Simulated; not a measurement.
**Ionisation potential and electron affinity of P (honeycomb bilayer)**

Wanted: ionisation potential and electron affinity of P (honeycomb bilayer) from density functionals and G0W0.

Main program and level: unnamed code; density functionals and G0W0, plane waves, PAW, Coulomb interaction cut off across the vacuum.

## (1) Starting point

The cell holds 4 atoms: 4 P. Its edges and angles: a = 3.257 Å, b = 3.257 Å, c = 34.900 Å, α = 90.0°, β = 90.0°, γ = 120.0°. Regions: layer 1 (P-hc), 2 atoms (2 P); layer 2 (P-hc), 2 atoms (2 P). Vacuum lies along c.

The structure was relaxed with PBE-D3(BJ). In the band run's own cell and settings the largest force is 0.10 eV/Å. The runs that relaxed it are not among those shown. The Coulomb interaction is cut off across the vacuum.

## (2) PBE, 6×6×1 mesh

Levels along a band path, at the cheap level, show where the edges lie and whether the meshes to come will hold them.

This step: DFT, PBE, plane waves, PAW; PAW set soft_1.

input.yaml

```yaml
crystal:
  lattice:
    - [3.2570351204, 0.0, 0.0]
    - [-1.6285175602, 2.8206751553, 0.0]
    - [0.0, 0.0, 34.9]
  atoms:
    - { symbol: P, position: [0.3333333333, 0.6666666667, 0.4520772583] }
    - { symbol: P, position: [0.6666666667, 0.3333333333, 0.4164669855] }
    - { symbol: P, position: [0.6666666667, 0.3333333333, 0.5835330145] }
    - { symbol: P, position: [0.0, 0.0, 0.5479227417] }
  periodic: [true, true, false]
kpoints:
  mp_grid: { grid: [6, 6, 1] }
  band_path:
    path:
      - [0, 0, 0]
      - [0.5, 0, 0]
      - [0.3333333333333, 0.3333333333333, 0]
      - [0, 0, 0]
    npoints: 10
hamiltonian:
  xc: pbe
  pseudopotentials: { kind: paw, paw: { folder: soft_1 } }
scf:
  occupations: { method: fermi_dirac, width: 0.02 }
  n_extra_bands: 5
output:
  eigenvalues: true
  forces: true
  stress: true
  write_density: true
  write_potential: true
  elf: true
  volumetric_format: npy
```

On the command line:

```console
dft run input.yaml --threads 3 --pin off --max-ram 92160MiB --backend cuda --events-out ev --progress --plain --runs-dir out --devices 1 --max-vram 13GiB
```

Numbers of over 12 decimals in the logs are rounded to 6 here.

The log of the run:

```text
scf.n_extra_bands = 5 over 10 filled bands (N_el = 20.0): the run solves 15 bands
GPUs: using 1 of 1 available (devices: 1).
Engine: dft, x86_64-unknown-linux-gnu
Pseudopotentials: kind: paw
Pseudopotential: P, paw, valence charge 5, recommended cutoff 420 eV (normal), soft_1/P.paw
Functional definition: PBE
  parameter kappa = 0.804
  parameter beta = 0.066725
  exchange = pbe_x(kappa = kappa, mu = beta*pi^2/3)
  correlation = pbe_c(beta = beta)
device memory: the entry about to start is reckoned to put 2.9 GiB on a device that reports 40.0 GiB free (of which the cap on the GPU budget leaves the run 13.0 GiB)
GPU FFT provider: cuFFT
GPU libraries: cuBLAS 13.8.2, cuFFT 12.4.0, cuSOLVER 12.3.4
Crystal: 4 atoms, lattice volume = 320.628 Å³
Basis set: ecut = 420 eV, 6381 PW (Γ), exchange–correlation on 48×48×480 points (8 copies of the dense FFT grid, shifted against one another)
Bands: 15, of which v1, the nominal top of the filled ones, is band 10 counted from 1 (9 counted from 0)
Symmetry: 12 space group operations
Space group: P-3m1 (ITA 164), of the structure as read, at distance tolerance 6.8e-5 Å
k-points: 7 of 36
Non-local potential: P, projectors of the file, l = 0: 2, l = 1: 2, l = 2: 1
PAW form: soft (Blöchl's): semilocal exchange-correlation on the pseudo side does not see the compensation charge
PAW one-centre angular grid: P, 110 points (default); XC on 64 Gauss nodes
Initial density: superposition of atomic densities (neutral atoms: chi_scale 0, normalization atom)
Initial wavefunctions: pseudopotential atomic-orbital guess
GPU buffer pool allocated for 138240 grid points (all kernels)
GPU transforms: local potential and band sums: pruned to the plane-wave sphere, on 24×24×240
Functional: x = pbe(κ = 0.804, μ = 0.219515), c = pbe(β = 0.066725)
SCF iter   1: F=—  HF=-3022.735599 eV  |F-HF|=—  |Δ(HF+E_count)|=         —  Δρ=1.91e-2  dr2=8.79e-1  ethr=3.10e-3  ⟨swp⟩=16.0  Hψ=1329  notcnv=0
preconditioner: auto → Resta (q_TF=auto, 1.718 Å⁻¹)  ε∞=2.0  [insulator: Δε(μ)=1.268 eV  Ē_g=9.244 eV  σ=0.020 eV  W_gap=1.00  n_scr=18 (ndim 8)  ℏωp=9.3 eV  f_vac=0.699  D(μ)=0.00/eV (n_scr^D=0)  ε∞_Penn≈2.0  vacuum switching on, ρ_ref=6.2e-3 e/Å³]
SCF iter   2: F=—  HF=-3022.564838 eV  |F-HF|=—  |Δ(HF+E_count)|=   1.71e-1  Δρ=9.85e-3  dr2=2.26e-1  ethr=3.10e-3  ⟨swp⟩=1.0  Hψ=161  notcnv=0  defer=2
SCF iter   3: F=—  HF=-3022.533676 eV  |F-HF|=—  |Δ(HF+E_count)|=   3.12e-2  Δρ=1.49e-3  dr2=3.09e-2  ethr=1.13e-3  ⟨swp⟩=3.7  Hψ=235  notcnv=0  defer=6
SCF iter   4: F=—  HF=-3022.529168 eV  |F-HF|=—  |Δ(HF+E_count)|=   4.51e-3  Δρ=8.43e-4  dr2=3.44e-3  ethr=1.55e-4  ⟨swp⟩=3.3  Hψ=210  notcnv=0  defer=6
SCF iter   5: F=—  HF=-3022.530547 eV  |F-HF|=—  |Δ(HF+E_count)|=   1.38e-3  Δρ=9.04e-4  dr2=4.59e-3  ethr=1.72e-5  ⟨swp⟩=3.9  Hψ=295  notcnv=0  defer=6
SCF iter   6: F=—  HF=-3022.529243 eV  |F-HF|=—  |Δ(HF+E_count)|=   1.30e-3  Δρ=4.81e-4  dr2=1.24e-3  ethr=1.72e-5  ⟨swp⟩=2.1  Hψ=157  notcnv=0  defer=6
SCF iter   7: F=—  HF=-3022.528764 eV  |F-HF|=—  |Δ(HF+E_count)|=   4.79e-4  Δρ=1.17e-4  dr2=7.79e-5  ethr=6.20e-6  ⟨swp⟩=3.0  Hψ=204  notcnv=0  defer=6
SCF iter   8: F=—  HF=-3022.528815 eV  |F-HF|=—  |Δ(HF+E_count)|=   5.13e-5  Δρ=2.15e-5  dr2=3.57e-6  ethr=3.90e-7  ⟨swp⟩=2.7  Hψ=229  notcnv=0  defer=6
SCF iter   9: F=—  HF=-3022.528815 eV  |F-HF|=—  |Δ(HF+E_count)|=   6.85e-7  Δρ=5.72e-6  dr2=2.14e-7  ethr=1.79e-8  ⟨swp⟩=3.6  Hψ=232  notcnv=0  defer=6
SCF iter  10: F=-3022.528814 eV  HF=-3022.528814 eV  |F-HF|=3.79e-8  |Δ(HF+E_count)|=   5.40e-8  Δρ=2.62e-6  dr2=4.85e-8  ethr=5.00e-10  ⟨swp⟩=24.9  Hψ=1319  notcnv=0
SCF 1 converged in 10 iterations: F = -3022.528814 eV  dr2 = 4.85e-8
[...]
device memory: the entry about to start is reckoned to put 1.6 GiB on a device that reports 33.8 GiB free (of which the cap on the GPU budget leaves the run 13.0 GiB)
NSCF: frozen V_eff on 31 k-points, pencils in batches of 32, up to order 68
SCF converged after 10 iterations
Free energy (F): -3022.528814 eV
Harris-Foulkes:  -3022.528814 eV  (|F-HF|=3.79e-8)
Internal energy: -3022.528814 eV  (E = F + TS)
E sigma→0 (E₀):  -3022.528814 eV
Fermi energy:    -5.030250 eV
--- Per-component energies (eV) ---
  E_band       = -228.255309
  E_kinetic    = 272.164794
  E_local      = -23620.371997  (includes V_loc(G=0)·N_el)
  E_nonlocal   = 130.835768
  E_hartree    = 11630.792052
  E_xc         = -289.790293
  E_vxc        = -241.599890  (∫ρ·V_xc dr)
  E_paw        = -2232.699507  (= ΣΔE_a)
  E_vpaw       = -30.878868  (= ΣTr[D̂ρ^β])
  E_aug_tail   = -0.000001  (compensation charges beyond the density's cutoff)
  E_ewald      = 11086.540369
  E_smearing   = -0.000000  (= −TS)
  E_closure    = -0.000000  (closes the sum)
  Σ components = -3022.528814   (vs F -3022.528814, Δ=0.00e0)
--- Forces (eV/Å), atoms counted from 1 ---
  atom   1  P      0.00000000    -0.00000000    -0.09965915
  atom   2  P      0.00000000     0.00000000    -0.04008359
  atom   3  P      0.00000000    -0.00000000     0.04008359
  atom   4  P     -0.00000000     0.00000000     0.09965915
  max |Σ_I F_I| component: 1.39e-17 eV/Å
--- 2D stress c σ (N/m, compression-positive) ---
        2.241838       0.000000       0.000000
        0.000000       2.241838       0.000000
        0.000000       0.000000       0.000000
  P = ½ c Tr σ = 2.2418 N/m
--- Band table (eV; the first three rows and the last of 7) ---
  k-point 0: bands = [... 6 lower, -6.2425, -6.2388, -6.2388, -5.7799, -2.2557, -2.2557, -2.2480, -2.1652, ... 1 higher]
  k-point 1: bands = [... 6 lower, -7.0634, -7.0289, -6.9921, -5.6465, -3.2161, -3.1645, -1.3052 (-1.3052°), -1.1678, ... 1 higher]
  k-point 2: bands = [... 6 lower, -8.0827, -8.0398, -6.7847, -6.1886, -4.4141, -3.9723, -2.4184, -1.6336, ... 1 higher]
  k-point 6: bands = [... 6 lower, -8.0246, -7.9959, -7.9959, -7.8347, -4.0508, -4.0508, -1.3349, -0.6537, ... 1 higher]
  ° read free of the cell's end (the report's vacuum.weakly_bound_levels)
```

Wall time 5.4 s (1 × NVIDIA H100 80GB HBM3 (shared by 6 runs) with 3 threads of AMD EPYC 7R13 (Zen 3), shared host); peak memory 0.97 GiB; 5.4 s of CPU time.

Numbers from this step:

```
filled bands                    : 10
gap                             : 1.181 eV
valence top at                  : k = (0.133, 0.133, 0.000)
conduction bottom at            : k = (0.350, 0.000, 0.000)
least direct gap                : 1.698 eV
cell height                     : 34.9 Å
thickness between outer atoms   : 5.831 Å
ionisation potential (top face) : 5.630 eV
electron affinity (top face)    : 4.449 eV
```

The gap is indirect, with the least direct gap 0.52 eV higher.

The planar mean of the electrostatic potential energy oscillates, so the rows of the table below give means over windows of 1 Å about each position, cut where the curve ends. Its maxima inside the range that stand out by 2 % of the span (Å: eV): -2.3: -15.2, 0.0: -0.845, 2.3: -15.2. Its minima: -2.8: -16.3, -1.7: -16.3, 1.7: -16.3, 2.8: -16.3.

The planar mean of the electrostatic potential energy by height above the sheet's middle; means over each step:

height above the sheet's middle (Å), planar mean of the electrostatic potential energy (eV) and a bar from the least value:
```
       -7        0.0 ##############################
       -6        0.0 ##############################
       -5       -0.2 ##############################
       -4       -3.1 ########################
       -3      -14.5 ##
       -2      -15.7 
       -1       -7.8 ###############
        0       -1.2 ############################
        1       -7.8 ###############
        2      -15.7 
        3      -14.5 ##
        4       -3.1 ########################
        5       -0.2 ##############################
        6        0.0 ##############################
        7        0.0 ##############################
```

## (3) HSE06, 6×6×1 mesh

HSE06 mixes in a quarter of exact exchange at short range. Exchange couples all pairs of k points, which makes a full band path dear, so levels are read on the mesh and at chosen points.

This step: DFT, HSE06, plane waves, PAW; PAW set soft_1.

Edit input.yaml of step 2 so:

```diff
@@ -15,12 +15,14 @@
     path:
-      - [0, 0, 0]
-      - [0.5, 0, 0]
-      - [0.3333333333333, 0.3333333333333, 0]
-      - [0, 0, 0]
-    npoints: 10
+      - [0.0, 0.0, 0.0]
+      - [0.5, 0.0, 0.0]
+      - [0.3333333333, 0.3333333333, 0.0]
+      - [0.1333333333, 0.1333333333, 0.0]
+      - [0.35, 0.0, 0.0]
+      - [0.3, 0.0, 0.0]
+    npoints: 1
 hamiltonian:
-  xc: pbe
+  xc: hse06
   pseudopotentials: { kind: paw, paw: { folder: soft_1 } }
 scf:
-  occupations: { method: fermi_dirac, width: 0.02 }
+  occupations: { method: fixed }
   n_extra_bands: 5
@@ -28,4 +30,2 @@
   eigenvalues: true
-  forces: true
-  stress: true
   write_density: true
```

The log of the run:

```text
[...]
GPUs: using 1 of 1 available (devices: 1).
[...]
davidson cushion auto → on  (no smearing: the cushion is to keep the highest requested band from converging to the state above it; pin scf.eigensolver.cushion to override)
[...]
GPU FFT provider: cuFFT
GPU libraries: cuBLAS 13.8.2, cuFFT 12.4.0, cuSOLVER 12.3.4
Crystal: 4 atoms, lattice volume = 320.628 Å³
Basis set: ecut = 420 eV, 6381 PW (Γ)
Bands: 15, of which v1, the nominal top of the filled ones, is band 10 counted from 1 (9 counted from 0)
Symmetry: 12 space group operations
[...]
k-points: 7 of 36
[...]
GPU buffer pool allocated for 138240 grid points (all kernels)
[...]
iter 1 solved again at ethr=4.50e-3 eV; its pass at ethr=1.00e-1 eV (dr2=9.00e-1 eV) is discarded
[...]
hybrid SCF converged: 2 outer / 9 inner (+6 warm-up), last move |dexx| = 1.50e-7 eV, tail = 7.63e-8 eV
Stability not checked: this state was not tested for a lower state beside it, because the functional holds exact exchange (a hybrid, or Hartree-Fock), whose exchange loop this test does not read (fock_operator; see scf.lower_state_search)
Free energy (F): -3024.309367 eV
Frozen-core exchange: fock
[...]
Internal energy: -3024.309367 eV  (E = F + TS)
E sigma→0 (E₀):  -3024.309367 eV
Fermi energy:    -6.151033 eV
[...]
--- Band table (eV; the first three rows and the last of 7) ---
  k-point 0: bands = [... 6 lower, -6.7484, -6.7448, -6.7448, -6.2921, -1.7992, -1.7992, -1.7340, -1.6929, ... 1 higher]
  k-point 1: bands = [... 6 lower, -7.6338, -7.6253, -7.5972, -6.1510, -2.8571, -2.8025, -0.7551, -0.5990, ... 1 higher]
  k-point 2: bands = [... 6 lower, -8.7640, -8.7181, -7.3985, -6.7160, -4.1667, -3.7171, -2.0705, -1.2355, ... 1 higher]
  k-point 6: bands = [... 6 lower, -8.7507, -8.7278, -8.7278, -8.5596, -3.8090, -3.8090, -0.9298, -0.1571, ... 1 higher]
  the weakly bound empty levels are not read free of the cell's end (exact_exchange)
```

Run time: 21 s. Hardware: 1 × NVIDIA H100 80GB HBM3 (shared by 6 runs) with 3 threads; peak memory 1.3 GiB.

Numbers from this step:

| Quantity | Value |
| --- | --- |
| gap | 1.929 eV |
| valence top at | k = (0.133, 0.133, 0.000) |
| conduction bottom at | k = (0.350, 0.000, 0.000) |
| least direct gap | 2.474 eV |
| cell height | 34.9 Å |
| thickness between outer atoms | 5.831 Å |
| ionisation potential (top face) | 6.136 eV |
| electron affinity (top face) | 4.208 eV |
| exact-exchange fraction | 0.25 |

The gap stands +0.75 eV against PBE.

## (4) G0W0@PBE, 222 bands, 6×6×1 mesh

G0W0 replaces the xc potential by the self-energy, built once from these orbitals. Only a window of levels is corrected, while the sums run over the empty bands that the input names. This step takes PAW set soft_1 files.

This step: G0W0 on PBE, plane waves, PAW; PAW set soft_1.

input.yaml

```yaml
crystal:
  lattice:
    - [3.2570351204, 0.0, 0.0]
    - [-1.6285175602, 2.8206751553, 0.0]
    - [0.0, 0.0, 34.9]
  atoms:
    - { symbol: P, position: [0.3333333333, 0.6666666667, 0.4520772583] }
    - { symbol: P, position: [0.6666666667, 0.3333333333, 0.4164669855] }
    - { symbol: P, position: [0.6666666667, 0.3333333333, 0.5835330145] }
    - { symbol: P, position: [0.0, 0.0, 0.5479227417] }
  periodic: [true, true, false]
kpoints:
  mp_grid: { grid: [6, 6, 1] }
hamiltonian:
  xc: pbe
  pseudopotentials: { kind: paw, paw: { folder: soft_1 } }
scf:
  occupations: { method: fixed }
gw:
  n_empty_bands: 212
  ecut_chi: 44
  qp_bands: [v2, c2]
  qp_kpoints: band_edges
  screening: { model: contour_deformation }
```

The log of the run:

```text
GPUs: using 1 of 1 available (devices: 1).
[...]
GPU FFT provider: cuFFT
GPU libraries: cuBLAS 13.8.2, cuFFT 12.4.0, cuSOLVER 12.3.4
Crystal: 4 atoms, lattice volume = 320.628 Å³
Basis set: ecut = 420 eV, 6381 PW (Γ)
Bands: 14, of which v1, the nominal top of the filled ones, is band 10 counted from 1 (9 counted from 0)
Symmetry: 12 space group operations
[...]
k-points: 7 of 36
[...]
1    12     -3.1645    -8.8621    -3.8144   -13.5072  0.7458    -2.3144    -2.3338  root
[...]
6     9     -7.9959   -16.1318     2.5294   -13.3413  0.7059    -8.2577    -8.2570  root
     6    10     -7.8346   -16.2962     2.5010   -13.5418  0.6972    -8.0881    -8.0879  root
     6    11     -4.0507    -7.3331    -3.3956   -11.3273  0.7524    -3.4446    -3.4521  root
     6    12     -4.0507    -7.3331    -3.3956   -11.3273  0.7524    -3.4446    -3.4521  root
[key lines of the parts left out:]
SCF converged after 9 iterations
Free energy (F): -3022.528882 eV
Fermi energy:    -5.646426 eV
```

Elapsed: 10 s, on 1 × NVIDIA H100 80GB HBM3 (shared by 6 runs) with 3 threads; peak memory 1.3 GiB.

Numbers from this step:

```
bands summed                                 : 222
plane waves in the screening matrix          : 211
G0W0 gap on the mesh                         : 2.158 eV
k of the valence top                         : 0, 0.1667, 0
k of the conduction bottom                   : 0, 0.3333, 0
starting gap on the mesh                     : 1.232 eV
least direct G0W0 gap on the computed points : 2.627 eV
```

The gap on the mesh goes from 1.23 eV to 2.16 eV, a correction of +0.93 eV. Between the two edge states, bare exchange in place of the xc potential would open the gap by 5.97 eV, and correlation takes back 5.04 eV. The start differs from the 1.18 eV found before because this mesh misses an edge.

## (5) G0W0@PBE, 530 bands, 6×6×1 mesh

Another rung: the empty bands reach about as high as the screening cutoff, so the two stay in balance.

Edit input.yaml of step 4 so:

```diff
@@ -18,5 +18,6 @@
   occupations: { method: fixed }
+  convergence: { dr2_threshold: 1.0e-10 }
 gw:
-  n_empty_bands: 212
-  ecut_chi: 44
+  n_empty_bands: 520
+  ecut_chi: 80.0
   qp_bands: [v2, c2]
```

The log of the run:

```text
GPUs: using 1 of 1 available (devices: 1).
[...]
GPU FFT provider: cuFFT
GPU libraries: cuBLAS 13.8.2, cuFFT 12.4.0, cuSOLVER 12.3.4
Crystal: 4 atoms, lattice volume = 320.628 Å³
Basis set: ecut = 420 eV, 6381 PW (Γ)
Bands: 14, of which v1, the nominal top of the filled ones, is band 10 counted from 1 (9 counted from 0)
Symmetry: 12 space group operations
[...]
k-points: 7 of 36
[...]
1    12     -3.1646    -8.8621    -4.0739   -13.5072  0.7389    -2.5854    -2.5934  root
[...]
6     9     -7.9959   -16.1318     2.2623   -13.3413  0.6981    -8.5308    -8.5241  root
     6    10     -7.8347   -16.2962     2.2233   -13.5418  0.6947    -8.3726    -8.3657  root
     6    11     -4.0508    -7.3331    -3.5753   -11.3273  0.7488    -3.6285    -3.6319  root
     6    12     -4.0508    -7.3331    -3.5753   -11.3273  0.7488    -3.6285    -3.6319  root
[key lines of the parts left out:]
SCF converged after 12 iterations
Free energy (F): -3022.528882 eV
Fermi energy:    -5.646482 eV
```

Run time: 22 s. Hardware: 1 × NVIDIA H100 80GB HBM3 (shared by 6 runs) with 3 threads; peak memory 1.8 GiB.

Numbers from this step:

* bands summed: 530
* plane waves in the screening matrix: 549
* G0W0 gap on the mesh: 2.240 eV
* k of the valence top: 0, 0.1667, 0
* k of the conduction bottom: 0, 0.3333, 0
* starting gap on the mesh: 1.232 eV
* least direct G0W0 gap on the computed points: 2.722 eV

Against the run with 6×6×1 mesh, 212 empty bands, screening to 44 eV, PAW set soft_1 files, the gap moves by +0.08 eV.

## (6) Edges on one scale

Energies in eV below the vacuum level of the top face. Times are wall times on 1 × NVIDIA H100 80GB HBM3 (shared by 6 runs) with 3 threads of AMD EPYC 7R13 (Zen 3), shared host, good to a factor of about two.

```csv
level,mesh,ionisation potential,electron affinity,difference,time
PBE,6×6×1,5.63,4.45,1.18,5.4 s
HSE06,6×6×1,6.14,4.21,1.93,21 s
"G0W0@PBE, 222 bands",6×6×1,5.92,3.76,2.16,10 s
"G0W0@PBE, 530 bands",6×6×1,6.20,3.96,2.24,22 s
```

## (7) Outcome

| Property | Result |
| --- | --- |
| PBE | IP 5.63 eV, EA 4.45 eV |
| HSE06 | IP 6.14 eV, EA 4.21 eV |
| G0W0@PBE, 530 bands (short of the band limit) | IP 6.20 eV, EA 3.96 eV |
| estimated G0W0 limit | IP 6.41 eV, EA 4.11 eV |
| known limits | not at the basis limit; coarse mesh for a sheet |

From 222 to 530 bands the ionisation potential grows by +0.29 eV while the gap changes by +0.08 eV. A line in one over the bands estimates limits of 6.41 eV and 4.11 eV. The 6×6×1 mesh misses a band edge: over a band path and the mesh of a run apart the PBE gap is 1.18 eV, so the G0W0 gap over the zone may lie about 0.05 eV below its value on the mesh. Absolute G0W0 levels, the valence edge above all, usually converge more slowly with bands than the gap, and all values hold for this one mesh. The mesh in the plane is coarse for a sheet; gap and any exciton binding can still move on denser ones.

[Paths, hosts, dates, memory and timing lines, banners, echoed tables and standing remarks are left out of the program output.]

[Logs are printed without paths, hosts, clocks, repeated set-up lines and the standing remarks that a program may print on its own settings, such as how far it seeks lower states.]

[Runs of the session that timed out or met a known fault of the program may be left out.]

[Cells called generated may have been cut or substituted from an entry of the Crystallography Open Database or the Materials Project.]

[Hosts, paths, dates, database ids (printed as entryN), source tags and the programs' standing remarks are cut or masked in the printed files.]
